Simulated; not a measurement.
# Bands by layer and vacuum level of the (110) face of zinc-blende GaP (14-atom slab)

How far below the vacuum do the levels of the (110) face of zinc-blende GaP (14-atom slab) lie, and where along the normal do they sit?

Main program and level: unnamed code; DFT, PBEsol, plane-wave PAW, scalar-relativistic; PAW set soft_1.

### Step 1. Starting point

The cell holds 14 atoms: 7 P and 7 Ga. Cell: a = 3.854 Å, b = 5.451 Å, c = 25.863 Å, α = 90.0°, β = 90.0°, γ = 90.0°. It derives from GaP. How the cell was made: stoichiometric; both faces alike; atomic planes: 7. Regions: L1, 2 atoms (1 Ga and 1 P); L2, 2 atoms (1 P and 1 Ga); L3, 2 atoms (1 P and 1 Ga); mid, 2 atoms (1 Ga and 1 P); rest, 6 atoms (3 Ga and 3 P). Vacuum lies along c.

### Step 2. Relaxation

The cut or typed positions aren't at rest, and spectra shift with geometry, so the relaxation comes first. 6 atoms are held to stand for the bulk.

The input, input.yaml:

```yaml
crystal:
  lattice:
    - [3.8544390642, 0.0, 0.0]
    - [0.0, 5.451, 0.0]
    - [0.0, 0.0, 25.8633171927]
  atoms:
    - { symbol: P, position: [0.5, 0.25, 0.729346396] }
    - { symbol: Ga, position: [0.0, 0.0, 0.713880476] }
    - { symbol: Ga, position: [0.5, 0.5, 0.649031118] }
    - { symbol: P, position: [0.0, 0.75, 0.649031118] }
    - { symbol: Ga, position: [0.0, 0.0, 0.574515559] }
    - { symbol: P, position: [0.5, 0.25, 0.574515559] }
    - { symbol: Ga, position: [0.5, 0.5, 0.5] }
    - { symbol: P, position: [0.0, 0.75, 0.5] }
    - { symbol: Ga, position: [0.0, 0.0, 0.425484441] }
    - { symbol: P, position: [0.5, 0.25, 0.425484441] }
    - { symbol: Ga, position: [0.5, 0.5, 0.350968882] }
    - { symbol: P, position: [0.0, 0.75, 0.350968882] }
    - { symbol: Ga, position: [0.0, 0.0, 0.286119524] }
    - { symbol: P, position: [0.5, 0.25, 0.270653604] }
kpoints:
  mp_grid: { grid: [6, 4, 1] }
scf:
  occupations: { method: fermi_dirac, width: 0.02 }
  n_extra_bands: 12
hamiltonian:
  xc: pbesol
  pseudopotentials: { kind: paw, paw: { folder: soft_1 }, xc_functional: pbe }
output:
  forces: true
  write_potential: true
  volumetric_format: []
relax:
  f_tol: 0.03
  max_steps: 45
  constraints: [{ sites: [4, 5, 6, 7, 8, 9] }]
```

On the command line:

```console
dft run input.yaml --threads 4 --pin off --max-ram 11264MiB --backend cpu --events-out ev --progress --plain --runs-dir out
```

Numbers of over 12 decimals in the logs are rounded to 6 here.

Output:

```text
scf.n_extra_bands = 12 over 63 filled bands (N_el = 126.0): the run solves 75 bands
Engine: dft, x86_64-unknown-linux-gnu
Pseudopotentials: kind: paw
Pseudopotential: P, paw, valence charge 5, recommended cutoff 420 eV (normal), soft_1/P.paw
Pseudopotential: Ga, paw, valence charge 13, recommended cutoff 420 eV (normal), soft_1/Ga.paw
Functional definition: PBEsol
  exchange = pbesol_x
  correlation = pbesol_c
Crystal: 14 atoms, lattice volume = 543.402 Å³
Basis set: ecut = 420 eV, 10613 PW (Γ), exchange–correlation on 54×80×360 points (8 copies of the dense FFT grid, shifted against one another)
Bands: 75, of which v1, the nominal top of the filled ones, is band 63 counted from 1 (62 counted from 0)
Symmetry: 4 space group operations
Space group: Pmm2 (ITA 25), of the structure as read, at distance tolerance 8.2e-5 Å
k-points: 12 of 24 (time reversal used)
Non-local potential: P, projectors of the file, l = 0: 2, l = 1: 2, l = 2: 1
Non-local potential: Ga, projectors of the file, l = 0: 2, l = 1: 2, l = 2: 3, l = 3: 1
PAW form: soft (Blöchl's): semilocal exchange-correlation on the pseudo side does not see the compensation charge
PAW frozen core: P, regenerated for the run's functional, and the local potential with it (the file was generated under x = pbe(κ = 0.804, μ = 0.219515), c = pbe(β = 0.066725))
PAW frozen core: Ga, regenerated for the run's functional, and the local potential with it (the file was generated under x = pbe(κ = 0.804, μ = 0.219515), c = pbe(β = 0.066725))
PAW one-centre angular grid: P, 110 points (default); XC on 64 Gauss nodes
PAW one-centre angular grid: Ga, 590 points (default); XC on 64 Gauss nodes
Initial density: superposition of atomic densities (neutral atoms: chi_scale 0, normalization atom)
Initial wavefunctions: pseudopotential atomic-orbital guess
Functional: x = pbesol(κ = 0.804, μ = 0.123457), c = pbesol(β = 0.046)
SCF iter   1: F=—  HF=-31387.364123 eV  |F-HF|=—  |Δ(HF+E_count)|=         —  Δρ=3.40e-2  dr2=8.10e0  ethr=3.10e-3  ⟨swp⟩=9.5  Hψ=4521  notcnv=0  defer=1
preconditioner: auto → Resta (q_TF=auto, 2.138 Å⁻¹)  ε∞=2.9  [insulator: Δε(μ)=1.636 eV  Ē_g=12.881 eV  σ=0.020 eV  W_gap=1.00  n_scr=96 (ndim 8)  ℏωp=17.9 eV  f_vac=0.427  D(μ)=0.00/eV (n_scr^D=0)  ε∞_Penn≈2.9  vacuum switching on, ρ_ref=1.2e-2 e/Å³]
SCF iter   2: F=—  HF=-31385.288606 eV  |F-HF|=—  |Δ(HF+E_count)|=    2.08e0  Δρ=1.78e-2  dr2=1.32e0  ethr=3.10e-3  ⟨swp⟩=3.3  Hψ=1875  notcnv=0  defer=69
SCF iter   3: F=—  HF=-31385.144425 eV  |F-HF|=—  |Δ(HF+E_count)|=   1.44e-1  Δρ=5.46e-3  dr2=3.20e-1  ethr=1.05e-3  ⟨swp⟩=3.1  Hψ=1707  notcnv=0  defer=69
SCF iter   4: F=—  HF=-31385.079386 eV  |F-HF|=—  |Δ(HF+E_count)|=   6.50e-2  Δρ=2.28e-3  dr2=7.37e-2  ethr=2.54e-4  ⟨swp⟩=3.5  Hψ=1945  notcnv=0  defer=70
SCF iter   5: F=—  HF=-31385.077419 eV  |F-HF|=—  |Δ(HF+E_count)|=   1.97e-3  Δρ=9.30e-4  dr2=1.29e-2  ethr=5.85e-5  ⟨swp⟩=3.6  Hψ=1151  notcnv=0  defer=70
SCF iter   6: F=—  HF=-31385.076104 eV  |F-HF|=—  |Δ(HF+E_count)|=   1.32e-3  Δρ=3.28e-4  dr2=6.29e-4  ethr=1.02e-5  ⟨swp⟩=2.0  Hψ=1667  notcnv=0  defer=70
SCF iter   7: F=—  HF=-31385.076792 eV  |F-HF|=—  |Δ(HF+E_count)|=   6.88e-4  Δρ=1.04e-4  dr2=8.97e-5  ethr=4.99e-7  ⟨swp⟩=2.2  Hψ=1513  notcnv=0  defer=70
SCF iter   8: F=-31385.076842 eV  HF=-31385.076850 eV  |F-HF|=7.97e-6  |Δ(HF+E_count)|=   5.80e-5  Δρ=3.29e-5  dr2=1.15e-5  ethr=1.79e-8  ⟨swp⟩=13.8  Hψ=10182  notcnv=0
SCF 1 converged in 8 iterations: F = -31385.076842 eV  dr2 = 1.15e-5
  greatest PAW one-centre occupation: 0.995 electrons in one spin orbital (limit 2), on the Ga atom at site 12 (counted from 0), in its partial waves of l = 2
relax step   1: F+E_penalty+E_count = -31385.07684206 eV  Δ(F+E_penalty+E_count) = +0.000e0 eV  max|allowed force component| = 2.744e0 eV/Å  Δτ_max = 0.0000 Å  (8 SCF iters, dr2 threshold 2.25e-5 eV, accepted)
Initial density: handed on by an earlier stage of this run
Initial wavefunctions: those handed on with the density
iter 1 solved again at ethr=1.63e-4 eV; its pass at ethr=3.10e-3 eV (dr2=2.06e-1 eV) is discarded
SCF iter   1: F=—  HF=-31385.946920 eV  |F-HF|=—  |Δ(HF+E_count)|=         —  Δρ=8.54e-3  dr2=2.11e-1  ethr=1.63e-4  ⟨swp⟩=2.0  Hψ=3411  notcnv=0  defer=66
preconditioner: auto → Resta (q_TF=auto, 2.138 Å⁻¹)  ε∞=2.8  [insulator: Δε(μ)=1.098 eV  Ē_g=13.404 eV  σ=0.020 eV  W_gap=1.00  n_scr=96 (ndim 8)  ℏωp=17.9 eV  f_vac=0.445  D(μ)=0.00/eV (n_scr^D=0)  ε∞_Penn≈2.8  vacuum switching on, ρ_ref=1.3e-2 e/Å³]
SCF iter   2: F=—  HF=-31385.915405 eV  |F-HF|=—  |Δ(HF+E_count)|=   3.15e-2  Δρ=4.07e-3  dr2=6.11e-2  ethr=1.63e-4  ⟨swp⟩=3.5  Hψ=1189  notcnv=0  defer=66
SCF iter   3: F=—  HF=-31385.912935 eV  |F-HF|=—  |Δ(HF+E_count)|=   2.47e-3  Δρ=1.74e-3  dr2=2.38e-2  ethr=4.85e-5  ⟨swp⟩=3.4  Hψ=1222  notcnv=0  defer=68
SCF iter   4: F=—  HF=-31385.911982 eV  |F-HF|=—  |Δ(HF+E_count)|=   9.53e-4  Δρ=3.40e-4  dr2=1.24e-3  ethr=1.89e-5  ⟨swp⟩=3.0  Hψ=1210  notcnv=0  defer=65
SCF iter   5: F=—  HF=-31385.912194 eV  |F-HF|=—  |Δ(HF+E_count)|=   2.12e-4  Δρ=1.37e-4  dr2=8.14e-5  ethr=9.86e-7  ⟨swp⟩=2.5  Hψ=1607  notcnv=0  defer=65
SCF iter   6: F=-31385.912191 eV  HF=-31385.912212 eV  |F-HF|=2.10e-5  |Δ(HF+E_count)|=   1.86e-5  Δρ=5.31e-5  dr2=1.47e-5  ethr=6.46e-8  ⟨swp⟩=13.2  Hψ=10180  notcnv=0
SCF 2 converged in 6 iterations: F = -31385.912191 eV  dr2 = 1.47e-5
  greatest PAW one-centre occupation: 0.995 electrons in one spin orbital (limit 2), on the Ga atom at site 1 (counted from 0), in its partial waves of l = 2
relax step   2: F+E_penalty+E_count = -31385.91219111 eV  Δ(F+E_penalty+E_count) = -8.353e-1 eV  max|allowed force component| = 9.265e-1 eV/Å  Δτ_max = 0.1947 Å  (6 SCF iters, dr2 threshold 1.00e-4 eV, accepted)
SCF iter   1: F=—  HF=-31386.089243 eV  |F-HF|=—  |Δ(HF+E_count)|=         —  Δρ=7.38e-3  dr2=1.76e-1  ethr=1.35e-3  ⟨swp⟩=5.1  Hψ=2241  notcnv=0  defer=45
preconditioner: auto → Resta (q_TF=auto, 2.138 Å⁻¹)  ε∞=2.8  [insulator: Δε(μ)=0.906 eV  Ē_g=13.423 eV  σ=0.020 eV  W_gap=1.00  n_scr=96 (ndim 8)  ℏωp=17.9 eV  f_vac=0.451  D(μ)=0.00/eV (n_scr^D=0)  ε∞_Penn≈2.8  vacuum switching on, ρ_ref=1.3e-2 e/Å³]
SCF iter   2: F=—  HF=-31386.062616 eV  |F-HF|=—  |Δ(HF+E_count)|=   2.66e-2  Δρ=3.41e-3  dr2=4.51e-2  ethr=1.40e-4  ⟨swp⟩=3.4  Hψ=1971  notcnv=0  defer=61
SCF iter   3: F=—  HF=-31386.061519 eV  |F-HF|=—  |Δ(HF+E_count)|=   1.10e-3  Δρ=1.51e-3  dr2=1.61e-2  ethr=3.58e-5  ⟨swp⟩=3.6  Hψ=1174  notcnv=0  defer=61
SCF iter   4: F=—  HF=-31386.061737 eV  |F-HF|=—  |Δ(HF+E_count)|=   2.18e-4  Δρ=3.49e-4  dr2=1.28e-3  ethr=1.28e-5  ⟨swp⟩=2.6  Hψ=1107  notcnv=0  defer=61
SCF iter   5: F=—  HF=-31386.062057 eV  |F-HF|=—  |Δ(HF+E_count)|=   3.19e-4  Δρ=1.35e-4  dr2=1.12e-4  ethr=1.02e-6  ⟨swp⟩=2.0  Hψ=1602  notcnv=0  defer=61
SCF iter   6: F=-31386.062044 eV  HF=-31386.062052 eV  |F-HF|=8.32e-6  |Δ(HF+E_count)|=   4.75e-6  Δρ=4.59e-5  dr2=1.22e-5  ethr=4.26e-8  ⟨swp⟩=11.2  Hψ=9121  notcnv=0
SCF 3 converged in 6 iterations: F = -31386.062044 eV  dr2 = 1.22e-5
relax step   3: F+E_penalty+E_count = -31386.06204368 eV  Δ(F+E_penalty+E_count) = -1.499e-1 eV  max|allowed force component| = 1.333e-1 eV/Å  Δτ_max = 0.1945 Å  (6 SCF iters, dr2 threshold 5.37e-5 eV, accepted)
SCF iter   1: F=—  HF=-31386.068987 eV  |F-HF|=—  |Δ(HF+E_count)|=         —  Δρ=1.92e-3  dr2=8.57e-3  ethr=9.99e-5  ⟨swp⟩=4.1  Hψ=1727  notcnv=0  defer=61
preconditioner: auto → Resta (q_TF=auto, 2.138 Å⁻¹)  ε∞=2.8  [insulator: Δε(μ)=0.860 eV  Ē_g=13.398 eV  σ=0.020 eV  W_gap=1.00  n_scr=96 (ndim 8)  ℏωp=17.9 eV  f_vac=0.449  D(μ)=0.00/eV (n_scr^D=0)  ε∞_Penn≈2.8  vacuum switching on, ρ_ref=1.3e-2 e/Å³]
SCF iter   2: F=—  HF=-31386.067756 eV  |F-HF|=—  |Δ(HF+E_count)|=   1.23e-3  Δρ=9.46e-4  dr2=2.06e-3  ethr=6.81e-6  ⟨swp⟩=2.3  Hψ=1469  notcnv=0  defer=61
SCF iter   3: F=—  HF=-31386.067777 eV  |F-HF|=—  |Δ(HF+E_count)|=   2.10e-5  Δρ=1.85e-4  dr2=1.71e-3  ethr=1.64e-6  ⟨swp⟩=2.2  Hψ=1244  notcnv=0  defer=61
SCF iter   4: F=—  HF=-31386.067589 eV  |F-HF|=—  |Δ(HF+E_count)|=   1.87e-4  Δρ=6.59e-5  dr2=4.57e-5  ethr=1.36e-6  ⟨swp⟩=2.0  Hψ=982  notcnv=0  defer=61
SCF iter   5: F=—  HF=-31386.067451 eV  |F-HF|=—  |Δ(HF+E_count)|=   1.39e-4  Δρ=1.89e-5  dr2=3.66e-6  ethr=3.63e-8  ⟨swp⟩=2.0  Hψ=1218  notcnv=0  defer=61
SCF iter   6: F=-31386.067451 eV  HF=-31386.067451 eV  |F-HF|=8.62e-8  |Δ(HF+E_count)|=   4.36e-9  Δρ=6.14e-6  dr2=2.50e-7  ethr=8.82e-10  ⟨swp⟩=12.1  Hψ=8802  notcnv=0
SCF 4 converged in 6 iterations: F = -31386.067451 eV  dr2 = 2.50e-7
  Residual-converged pass: ⟨swp⟩=1.0  Hψ=948  notcnv=0  max |occ|·‖R‖ = 7.0e-9 eV (tolerance 1.0e-8 eV)  dr2=2.50e-7  dr2_onsite=9.94e-9  max |Δocc| = 1.2e-22
relax step   4: F+E_penalty+E_count = -31386.06745070 eV  Δ(F+E_penalty+E_count) = -5.407e-3 eV  max|allowed force component| = 3.056e-2 eV/Å  Δτ_max = 0.0299 Å  (6 SCF iters, dr2 threshold 1.11e-6 eV, accepted)
SCF iter   1: F=—  HF=-31386.067835 eV  |F-HF|=—  |Δ(HF+E_count)|=         —  Δρ=2.78e-4  dr2=1.81e-4  ethr=1.16e-6  ⟨swp⟩=3.5  Hψ=2167  notcnv=0  defer=61
preconditioner: auto → Resta (q_TF=auto, 2.138 Å⁻¹)  ε∞=2.8  [insulator: Δε(μ)=0.859 eV  Ē_g=13.397 eV  σ=0.020 eV  W_gap=1.00  n_scr=96 (ndim 8)  ℏωp=17.9 eV  f_vac=0.449  D(μ)=0.00/eV (n_scr^D=0)  ε∞_Penn≈2.8  vacuum switching on, ρ_ref=1.3e-2 e/Å³]
SCF iter   2: F=—  HF=-31386.067813 eV  |F-HF|=—  |Δ(HF+E_count)|=   2.21e-5  Δρ=1.36e-4  dr2=3.93e-5  ethr=1.43e-7  ⟨swp⟩=1.6  Hψ=1143  notcnv=0  defer=61
SCF iter   3: F=—  HF=-31386.067670 eV  |F-HF|=—  |Δ(HF+E_count)|=   1.44e-4  Δρ=4.30e-5  dr2=2.10e-5  ethr=3.12e-8  ⟨swp⟩=2.0  Hψ=1211  notcnv=0  defer=61
SCF iter   4: F=—  HF=-31386.067668 eV  |F-HF|=—  |Δ(HF+E_count)|=   1.27e-6  Δρ=1.05e-5  dr2=1.68e-6  ethr=1.67e-8  ⟨swp⟩=2.0  Hψ=993  notcnv=0  defer=61
SCF iter   5: F=—  HF=-31386.067668 eV  |F-HF|=—  |Δ(HF+E_count)|=   6.48e-8  Δρ=3.41e-6  dr2=1.06e-7  ethr=1.33e-9  ⟨swp⟩=2.0  Hψ=1070  notcnv=0  defer=61
SCF iter   6: F=-31386.067668 eV  HF=-31386.067668 eV  |F-HF|=1.30e-9  |Δ(HF+E_count)|=   3.55e-9  Δρ=1.13e-6  dr2=5.89e-9  ethr=7.94e-11  ⟨swp⟩=10.2  Hψ=7172  notcnv=0
SCF 5 converged in 6 iterations: F = -31386.067668 eV  dr2 = 5.89e-9
relax step   5: F+E_penalty+E_count = -31386.06766824 eV  Δ(F+E_penalty+E_count) = -2.175e-4 eV  max|allowed force component| = 3.182e-3 eV/Å  Δτ_max = 0.0049 Å  (6 SCF iters, accepted)
NSCF: frozen V_eff on 12 k-points
the band table was solved once a step of the walk had ended and its energy, with any forces and stress, was formed, with the checks that follow a solve (4739 applications of the Hamiltonian). They found nothing against the state; the energy, forces and stress were not computed again (output.eigenvalues in the input reference)
WARN: The output density's exchange-correlation potential varies sharply where the density is thin. Do not read a vacuum level from v_tot or v_xc, or from such a field of the output density. On a cell that repeats whose density bears no net charge and no dipole along the vacuum's axis use v_es (v_loc + v_h of the components); under efield.dipole_correction with no amplitude use v_es + v_field, which holds any externa [...]
SCF converged after 6 iterations
Free energy (F): -31386.067668 eV
Harris-Foulkes:  -31386.067668 eV  (|F-HF|=1.30e-9)
Internal energy: -31386.067668 eV  (E = F + TS)
E sigma→0 (E₀):  -31386.067668 eV
Fermi energy:    1.501126 eV
--- Per-component energies (eV) ---
  E_band       = -1155.396785
  E_kinetic    = 1258.997351
  E_local      = -83924.335158  (includes V_loc(G=0)·N_el)
  E_nonlocal   = -417.559200
  E_hartree    = 42821.357942
  E_xc         = -942.573270
  E_vxc        = -816.467143  (∫ρ·V_xc dr)
  E_paw        = -17464.436420  (= ΣΔE_a)
  E_vpaw       = -2898.757597  (= ΣTr[D̂ρ^β])
  E_aug_tail   = -0.001438  (compensation charges beyond the density's cutoff)
  E_ewald      = 27276.118999
  E_core_change = 6.363527  (= ΣΔE_core)
  E_smearing   = -0.000000  (= −TS)
  E_closure    = 0.000000  (closes the sum)
  Σ components = -31386.067668   (vs F -31386.067668, Δ=0.00e0)
--- Forces (eV/Å), atoms counted from 1 ---
  atom   1  P      0.00000000     0.00040335     0.00219996
  atom   2  Ga     0.00000000    -0.00064847    -0.00185975
  atom   3  Ga    -0.00000000     0.00025684    -0.00318185
  atom   4  P     -0.00000000     0.00069605    -0.00064310
  atom   5  Ga    -0.00000000    -0.04754927    -0.15063519
  atom   6  P      0.00000000     0.06102035     0.10277853
  atom   7  Ga    -0.00000000    -0.00894001     0.00000000
  atom   8  P     -0.00000000    -0.01945622     0.00000000
  atom   9  Ga    -0.00000000    -0.04754927     0.15063519
  atom  10  P      0.00000000     0.06102035    -0.10277853
  atom  11  Ga    -0.00000000     0.00025684     0.00318185
  atom  12  P     -0.00000000     0.00069605     0.00064310
  atom  13  Ga     0.00000000    -0.00064847     0.00185975
  atom  14  P      0.00000000     0.00040335    -0.00219996
  max |Σ_I F_I| component: 3.85e-5 eV/Å
--- Band table (eV; the first three rows and the last of 12) ---
  k-point 0: bands = [... 59 lower, 0.7398, 0.8505, 0.9008, 1.0722, 2.6900, 2.8445, 2.9123, 3.3590, ... 8 higher]
  k-point 1: bands = [... 59 lower, 0.4817, 0.4880, 0.5343, 0.7273, 2.7167, 2.9575, 3.2260, 3.3257, ... 8 higher]
  k-point 2: bands = [... 59 lower, -0.0013, 0.0701, 0.2299, 0.3963, 2.4854, 2.8866, 2.9745, 3.4471, ... 8 higher]
  k-point 11: bands = [... 59 lower, -0.3711, -0.1865, 0.2817, 0.4551, 2.4544, 3.1316, 3.4215, 4.2162, ... 8 higher]
--- Relaxed structure (5 steps of the walk, 5 accepted, 0 SCFs on fresh bases) ---
  F+E_penalty+E_count = -31386.06766824 eV   max|allowed force component| = 3.182e-3 eV/Å
  atoms:
    - { symbol: P, position: [0.5, 0.275274, 0.730529] }
    - { symbol: Ga, position: [1.5965334355182772e-17, 0.067789, 0.706441] }
    - { symbol: Ga, position: [0.5, 0.493040, 0.651111] }
    - { symbol: P, position: [-1.6261619539072095e-18, 0.743095, 0.648400] }
    - { symbol: Ga, position: [0.0, 0.0, 0.574515559] }
    - { symbol: P, position: [0.5, 0.250000, 0.574515559] }
    - { symbol: Ga, position: [0.5, 0.500000, 0.5] }
    - { symbol: P, position: [0.0, 0.750000, 0.5] }
    - { symbol: Ga, position: [0.0, 0.0, 0.425484] }
    - { symbol: P, position: [0.5, 0.250000, 0.425484] }
    - { symbol: Ga, position: [0.5, 0.493040, 0.348889] }
    - { symbol: P, position: [-1.6261619539072207e-18, 0.743095, 0.351600] }
    - { symbol: Ga, position: [1.596533435518278e-17, 0.067789, 0.293559] }
    - { symbol: P, position: [0.5, 0.275274, 0.269471] }
```

Run time: 2.1 min. Hardware: 4 threads of Intel Xeon at 2.50GHz (Skylake/Cascade Lake), shared host; peak memory 1.2 GiB; 6.2 min of CPU time.

Step by step:

```
step  energy less that of the first step (eV)  largest force component (eV/Å)
   1                                   0.0000                          2.7439
   2                                  -0.8353                          0.9265
   3                                  -0.9852                          0.1333
   4                                  -0.9906                          0.0306
   5                                  -0.9908                          0.0032
```

Forces are held to the 4 operations that the run works with; a distortion that breaks them can't arise in this run.

The atoms that moved most (Å):

```
atom     dx      dy      dz  length
Ga13  0.000   0.370   0.192   0.417
 Ga2  0.000   0.370  -0.192   0.417
  P1  0.000   0.138   0.031   0.141
 P14  0.000   0.138  -0.031   0.141
 Ga3  0.000  -0.038   0.054   0.066
Ga11  0.000  -0.038  -0.054   0.066
 P12  0.000  -0.038   0.016   0.041
  P4  0.000  -0.038  -0.016   0.041
```

The relaxed structure:

```cif
data_structure
_symmetry_space_group_name_H-M 'P 1'
_symmetry_Int_Tables_number 1
_cell_length_a 3.8544
_cell_length_b 5.4510
_cell_length_c 25.8633
_cell_angle_alpha 90.000
_cell_angle_beta 90.000
_cell_angle_gamma 90.000
_cell_volume 543.40
loop_
_atom_site_label
_atom_site_type_symbol
_atom_site_fract_x
_atom_site_fract_y
_atom_site_fract_z
_atom_site_occupancy
P1 P 0.50000 0.27527 0.73053 1
Ga2 Ga 0.00000 0.06779 0.70644 1
Ga3 Ga 0.50000 0.49304 0.65111 1
P4 P 0.00000 0.74310 0.64840 1
Ga5 Ga 0.00000 0.00000 0.57452 1
P6 P 0.50000 0.25000 0.57452 1
Ga7 Ga 0.50000 0.50000 0.50000 1
P8 P 0.00000 0.75000 0.50000 1
Ga9 Ga 0.00000 0.00000 0.42548 1
P10 P 0.50000 0.25000 0.42548 1
Ga11 Ga 0.50000 0.49304 0.34889 1
P12 P 0.00000 0.74310 0.35160 1
Ga13 Ga 0.00000 0.06779 0.29356 1
P14 P 0.50000 0.27527 0.26947 1
```

A gap read on the k-mesh alone can miss the band edges.

Numbers from this step:

```
free energy                                                         : -31386.0677 eV
Fermi energy                                                        : 1.501 eV
symmetry operations                                                 : 4
gap on the k-mesh                                                   : 0.8579 eV
ionisation potential, upper face                                    : 5.317 eV
upper vacuum level less the lowest empty level (Kohn–Sham affinity) : 4.459 eV
ionisation potential, lower face                                    : 5.317 eV
```

The relaxation ends 71 meV an atom lower, with a largest force component of 0.0032 eV/Å on the free atoms.

(Continued in part 2 of 3.)

[Logs are printed without paths, hosts, clocks, repeated set-up lines and the standing remarks that a program may print on its own settings, such as how far it seeks lower states.]

[Hosts, paths, dates, database ids (printed as entryN), source tags and the programs' standing remarks are cut or masked in the printed files.]

[Maps of the electrostatic potential energy from the program leave out the sawtooth potential of an applied field or a dipole correction, so their vacuum need not be flat; work functions include it.]
